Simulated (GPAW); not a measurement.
```
A 7-layer slab of Be(0001): simulated STM images
1.0
     2.29000    0.00000    0.00000
     1.14500    1.98320    0.00000
     0.00000    0.00000   24.76529
Be
7
Direct
  0.00000 0.00000 0.28265
  0.66667 0.66667 0.35510
  0.00000 0.00000 0.42755
  0.66667 0.66667 0.49974
  0.00000 0.00000 0.57194
  0.66667 0.66667 0.64473
  0.00000 0.00000 0.71876
# method: GPAW, PAW setups; slab in vacuum (and 1 further level or step)
# program: GPAW 26.7.0
# settings of one run: mode pw, cutoff 400 eV, PBE, k mesh (16, 16), fermi-dirac smearing, smearing width 0.1 eV, nbands 300, dipole on, probe 4.8 Å, height 3 Å, STM (-0.5, 0.5) V
# cost: 2 runs, 3.4 min in all on 1 thread of Intel Xeon Platinum 8375C at 2.90GHz (Ice Lake), shared host (the runs of this entry)
# notes: The images are of Tersoff-Hamann type: an s-wave tip, no tip-sample forces, heights closer than in a microscope. The in-plane lattice was kept as typed, which isn’t the functional’s own and leaves some strain; spin-orbit coupling and temperature are left out.
# work function, upper and lower face: 5.255 and 5.265 eV
# dipole along the normal: 4.7e-4 e Å, near the numerical noise
# corrugation at -0.5 V: 0.00260 Å
# corrugation at 0.5 V: 0.00227 Å
```

[Logs are printed without paths, hosts, clocks, repeated set-up lines and the standing remarks that a program may print on its own settings, such as how far it seeks lower states.]

[Hosts, paths, dates, database ids (printed as entryN), source tags and the programs' standing remarks are cut or masked in the printed files.]
